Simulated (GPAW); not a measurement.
## carbon nanotube (5, 5); one C replaced by B: current against bias, fitted and tested on a withheld row

System: carbon nanotube (5, 5); one C replaced by B, 239 C and 1 B in the cell. Cell as run: a = 14.780, b = 14.780, c = 29.514 Å, angles 90.0, 90.0, 90.0°, 240 atoms. From the study “Ballistic transport through a carbon nanotube (5, 5); one C replaced by B, cheap and dear”.

Method: GPAW LCAO, PAW setups; Landauer transmission from Green's functions with principal layers (ASE), zero bias; GPAW LCAO, PAW setups; Landauer transmission from Green's functions with principal layers (ASE), zero bias (GPAW 26.7.0). Settings shared by all rows: szp(dzp) basis, PBE, grid spacing 0.2 Å, smearing width 0.1 eV, energies (-2, 2, 0.05) eV, broadening 0.0001 eV, 1×1×3 SCF mesh, 15 k-points along the leads, period 7.37854 Å, temperature 300 K, repeats 2. The geometry was built from estimated bond lengths and not relaxed, so the numbers describe this model structure. The run had no spin polarisation, so a magnetic state, which chains and small molecules with open shells often have, wasn't tested. The currents use the zero-bias T(E) throughout, which holds only while the bias is small against the distance to the nearest feature.

Current through one cell, from the zero-bias transmission. not self-consistent under bias; the bias window is split evenly.

Results; the value marked ? is withheld:

```
bias (V)  current (μA)
     0.1          15.1
     0.2          30.2
     0.5          75.4
       1             ?
     1.5         221.0
       2         284.1
```

Q: Fit the rows given and predict the current at bias = 1 V.

**Law.** With a transmission fixed at zero bias and a window split evenly, the current is odd in the bias: the first term is the conductance and the next ones follow the change of the transmission across the window. In symbols, I = c1 V + c3 V³ + c5 V⁵, with current in μA.

**Fit.** Least squares on 5 rows gives c1 = 151.038, c3 = -0.87455 and c5 = -0.34312.

```csv
bias (V),computed,fit,computed − fit
0.1,15.1,15.10,0.00
0.2,30.2,30.20,0.00
0.5,75.4,75.40,0.00
1.5,221.0,221.00,0.00
2,284.1,284.10,0.00
```

In this fit the linear term is a conductance of 1.95 G₀ (G₀ = 77.48 μS).

**Prediction.** At bias = 1 V the law predicts 149.82 μA. The computed value is 149.8 μA, within one unit of its last digit of the prediction. The row lies between fitted rows, so this is an interpolation. The miss is of the size of the rounding of the printed values.

The run (GPAW, transmission, PBE, LCAO, BC239, 240 atoms, k-mesh 1×1×3, basis szp(dzp), transverse mesh 1×1) took 41 min on 1 thread of Intel Xeon 6975P-C (Granite Rapids), shared host.

[Logs are printed without paths, hosts, clocks, repeated set-up lines and the standing remarks that a program may print on its own settings, such as how far it seeks lower states.]

[Hosts, paths, dates, database ids (printed as entryN), source tags and the programs' standing remarks are cut or masked in the printed files.]
